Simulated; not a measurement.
**Band gap of YAs (honeycomb monolayer) from density functionals to GW**

Aim: the gap of YAs (honeycomb monolayer) at several levels of theory on one structure, with the time that each takes.

Calculated with an electronic-structure code; density functionals, hybrids and G0W0, plane waves, PAW.

Most raw output is cut from this account.

In doubt: masses and optical values from hybrid runs of this build are listed as unsure (step 7), which bears on the screening that GW takes from such a start.

### 1. Starting point

The cell holds 2 atoms: 1 Y and 1 As. Its edges and angles: a = 4.699 Å, b = 4.699 Å, c = 23.200 Å, α = 90.0°, β = 90.0°, γ = 120.0°. Vacuum lies along c.

The structure was relaxed with PBE. The runs that relaxed it are not among those shown. The default PAW set here is soft_2. Its files were made with PBE. The Coulomb interaction is cut off across the vacuum.

### 2. PBE on the 6×6×1 mesh

Levels along a band path, at the cheap level, show where the edges lie and whether the meshes to come will hold them.

This step: DFT, PBE, plane waves, PAW.

input.yaml

```yaml
crystal:
  lattice:
    - [4.6985374882, 0.0, 0.0]
    - [-2.3492687441, 4.0690528254, 0.0]
    - [0.0, 0.0, 23.2]
  atoms:
    - { symbol: "Y", position: [0.3333333333, 0.6666666667, 0.4999703186] }
    - { symbol: As, position: [0.6666666667, 0.3333333333, 0.5000296814] }
  periodic: [true, true, false]
kpoints:
  mp_grid: { grid: [6, 6, 1] }
  band_path:
    path:
      - [0, 0, 0]
      - [0.5, 0, 0]
      - [0.3333333333333, 0.3333333333333, 0]
      - [0, 0, 0]
    npoints: 10
hamiltonian:
  xc: pbe
scf:
  occupations: { method: fermi_dirac, width: 0.02 }
  n_extra_bands: 4
output:
  eigenvalues: true
  write_density: true
  write_potential: true
  elf: true
  volumetric_format: npy
```

Run with:

```console
$ dft run input.yaml --threads 8 --pin off --max-ram 13824MiB --backend cpu --events-out ev --progress --plain --runs-dir out
```

The job ended after 2.3 s (8 threads of Arm Neoverse V1, shared host; peak memory 0.74 GiB; 16 s of CPU time).

Numbers from this step:

```
filled bands                    : 13
gap                             : 1.668 eV
valence top at                  : M
conduction bottom at            : Γ
least direct gap                : 1.905 eV
cell height                     : 23.2 Å
thickness between outer atoms   : 0.001377 Å
ionisation potential (top face) : 4.499 eV
electron affinity (top face)    : 2.832 eV
```

The gap is indirect, with the least direct gap 0.24 eV higher.

### 3. PBE+SOC on the 6×6×1 mesh

The many-body steps leave out spin-orbit coupling, so its effect is taken from a two-component run, with twice the bands.

This step: DFT, PBE with spin-orbit coupling, plane waves, PAW.

input.yaml, as its differences from that of step 2:

```diff
@@ -21,4 +21,7 @@
 scf:
-  occupations: { method: fermi_dirac, width: 0.02 }
-  n_extra_bands: 4
+  occupations: { method: fixed }
+  n_extra_bands: 8
+magnetization:
+  noncollinear: true
+  spin_orbit: true
 output:
```

Elapsed: 14 s, on 8 threads; peak memory 1.9 GiB.

This step gave:

```yaml
filled_bands: 26
gap: 1.663 eV
valence_top_at: M
conduction_bottom_at: Γ
least_direct_gap: 1.901 eV
cell_height: 23.2 Å
thickness_between_outer_atoms: 0.001377 Å
ionisation_potential_top_face: 4.495 eV
electron_affinity_top_face: 2.832 eV
```

The gap is that of PBE.

### 4. HSE06 on the 3×3×1 mesh

The screened hybrid is the usual rung above semilocal functionals: a quarter of exact exchange, cut off beyond a few ångström.

This step: DFT, HSE06, plane waves, PAW.

input.yaml

```yaml
crystal:
  lattice:
    - [4.6985374882, 0.0, 0.0]
    - [-2.3492687441, 4.0690528254, 0.0]
    - [0.0, 0.0, 23.2]
  atoms:
    - { symbol: "Y", position: [0.3333333333, 0.6666666667, 0.4999703186] }
    - { symbol: As, position: [0.6666666667, 0.3333333333, 0.5000296814] }
  periodic: [true, true, false]
kpoints:
  mp_grid: { grid: [3, 3, 1] }
  band_path:
    path: [[0.0, 0.0, 0.0], [0.5, 0.0, 0.0], [0.3333333333, 0.3333333333, 0.0]]
    npoints: 1
hamiltonian:
  xc: hse06
scf:
  occupations: { method: fixed }
  n_extra_bands: 4
  convergence: { dr2_threshold: 1.0e-10 }
output:
  eigenvalues: true
```

The job ended after 15 s (8 threads; peak memory 1.1 GiB; 93 s of CPU time).

This step gave:

| Property | Result |
| --- | --- |
| gap | 2.512 eV |
| valence top at | M |
| conduction bottom at | Γ |
| least direct gap | 2.678 eV |
| ionisation potential (top face) | 5.035 eV |
| electron affinity (top face) | 2.523 eV |

The gap stands +0.84 eV against PBE.

### 5. PBE0 on the 3×3×1 mesh

PBE0 differs from HSE06 by long-range exchange, so the pair shows what that tail is worth.

This step: DFT, PBE0, plane waves, PAW.

input.yaml, as its differences from that of step 4:

```diff
@@ -15,3 +15,3 @@
 hamiltonian:
-  xc: hse06
+  xc: pbe0
 scf:
@@ -19,3 +19,2 @@
   n_extra_bands: 4
-  convergence: { dr2_threshold: 1.0e-10 }
 output:
```

Elapsed: 15 s, on 8 threads; peak memory 1.1 GiB.

This step gave:

* gap: 3.196 eV
* valence top at: M
* conduction bottom at: Γ
* least direct gap: 3.398 eV
* ionisation potential (top face): 5.378 eV
* electron affinity (top face): 2.183 eV

The gap stands +1.53 eV against PBE.

### 6. G0W0@PBE, 6×6×1 mesh, 589 empty bands, screening to 70 eV

G0W0 replaces the xc potential by the self-energy, built once from these orbitals. Only a window of levels is corrected, while the sums run over the empty bands that the input names.

This step: G0W0 on PBE, plane waves, PAW.

input.yaml

```yaml
crystal:
  lattice:
    - [4.6985374882, 0.0, 0.0]
    - [-2.3492687441, 4.0690528254, 0.0]
    - [0.0, 0.0, 23.2]
  atoms:
    - { symbol: "Y", position: [0.3333333333, 0.6666666667, 0.4999703186] }
    - { symbol: As, position: [0.6666666667, 0.3333333333, 0.5000296814] }
  periodic: [true, true, false]
kpoints:
  mp_grid: { grid: [6, 6, 1] }
hamiltonian:
  xc: pbe
scf:
  occupations: { method: fixed }
  convergence: { dr2_threshold: 1.0e-10 }
gw:
  n_empty_bands: 589
  ecut_chi: 70.0
  qp_bands: [v2, c2]
  qp_kpoints: band_edges
  screening: { model: contour_deformation }
```

Elapsed: 4.4 min, on 8 threads; peak memory 10 GiB; 34 min of CPU time.

Numbers from this step:

```yaml
bands_summed: 602
plane_waves_in_the_screening_matrix: 589
g0w0_gap_on_the_mesh: 3.045 eV
k_of_the_valence_top: 0, -0.5, 0
k_of_the_conduction_bottom: 0, 0, 0
starting_gap_on_the_mesh: 1.668 eV
least_direct_g0w0_gap_on_the_computed_points: 3.531 eV
```

The gap on the mesh goes from 1.67 eV to 3.05 eV, a correction of +1.38 eV. Between the two edge states, bare exchange in place of the xc potential would open the gap by 5.94 eV, and correlation takes back 4.57 eV.

### 7. G0W0@HSE06, 6×6×1 mesh, 274 empty bands, screening to 42 eV

The same correction from a different start measures what one shot leaves open. Bands and cutoff are not those of the step before, so part of the change comes from them.

This step: G0W0 on HSE06, plane waves, PAW.

input.yaml, as its differences from that of step 6:

```diff
@@ -12,9 +12,8 @@
 hamiltonian:
-  xc: pbe
+  xc: hse06
 scf:
   occupations: { method: fixed }
-  convergence: { dr2_threshold: 1.0e-10 }
 gw:
-  n_empty_bands: 589
-  ecut_chi: 70.0
+  n_empty_bands: 274
+  ecut_chi: 42.0
   qp_bands: [v2, c2]
```

It took 4.1 min on 8 threads; peak memory 2.9 GiB; 30 min of CPU time.

Numbers from this step:

```
bands summed                                 : 287
plane waves in the screening matrix          : 295
G0W0 gap on the mesh                         : 3.334 eV
k of the valence top                         : 0, -0.5, 0
k of the conduction bottom                   : 0, 0, 0
starting gap on the mesh                     : 2.513 eV
least direct G0W0 gap on the computed points : 3.876 eV
```

Against the run with 6×6×1 mesh, 589 empty bands, screening to 70 eV on PBE, the gap moves by +0.29 eV, while the start moved by +0.85 eV.

### 8. Gap and cost by level

Times are wall times on 8 threads of Arm Neoverse V1, shared host, good to a factor of about two. G0W0 rows are gaps on the mesh, lowered by the amount that the mesh misses the start's edges, a rough step that assumes the same correction there, and left as they are where G0W0 moved an edge. Each GW time includes its own self-consistent start, and the row with a band path holds that path's cost.

| level | mesh | empty bands, cutoff | gap (eV) | least direct gap (eV) | time |
| --- | --- | --- | --- | --- | --- |
| PBE | 6×6×1 | - | 1.67 | 1.90 | 2.3 s |
| PBE+SOC | 6×6×1 | - | 1.66 | 1.90 | 14 s |
| HSE06 | 3×3×1 | - | 2.51 | 2.68 | 15 s |
| PBE0 | 3×3×1 | - | 3.20 | 3.40 | 15 s |
| G0W0@PBE | 6×6×1 | 589, 70 eV | 3.05 | - | 4.4 min |
| G0W0@HSE06 | 6×6×1 | 274, 42 eV | 3.33 | - | 4.1 min |

### 9. What came out

| Property | Result |
| --- | --- |
| PBE | 1.67 eV |
| PBE+SOC | 1.66 eV |
| HSE06 | 2.51 eV |
| PBE0 | 3.20 eV |
| G0W0@PBE | 3.05 eV (602 bands) |
| G0W0@HSE06 | 3.33 eV (287 bands) |
| how G0W0 is read | gap on the mesh, lowered by the amount that the mesh misses the start's edges, a rough step that assumes the same correction there |
| known limits | not at the basis limit; coarse mesh for a sheet; no spin-orbit coupling |

The lowest rung within 0.25 eV of G0W0@PBE is PBE0 (3.20 eV), though that yardstick moves with the start of G0W0. Of the functionals, PBE0 lies nearest G0W0@PBE (+0.15 eV), at 0.057 times its time. The G0W0 values span 0.29 eV over their starting points, which themselves span 0.85 eV; the highest and lowest are at different counts of bands, so the spread is not like for like. PBE0 lies 0.68 eV above HSE06, from the long-range exchange that HSE06 screens away. Spin-orbit coupling changes the PBE gap by −0.005 eV; only rows marked SOC hold it. The G0W0 rows differ in bands and cutoff, so their differences hold a basis part of either sign. Bands and cutoff are finite, so the gap is not at the basis limit. The miss can reach some tenths of an eV and take either sign; the mesh is an error of its own. The mesh in the plane is coarse for a sheet; gap and any exciton binding can still move on denser ones.

[Paths, hosts, dates, memory and timing lines, banners, echoed tables and standing remarks are left out of the program output.]

[Logs are printed without paths, hosts, clocks, repeated set-up lines and the standing remarks that a program may print on its own settings, such as how far it seeks lower states.]

[Runs of the session that timed out or met a known fault of the program may be left out.]

[Cells called generated may have been cut or substituted from an entry of the Crystallography Open Database or the Materials Project.]

[Hosts, paths, dates, database ids (printed as entryN), source tags and the programs' standing remarks are cut or masked in the printed files.]
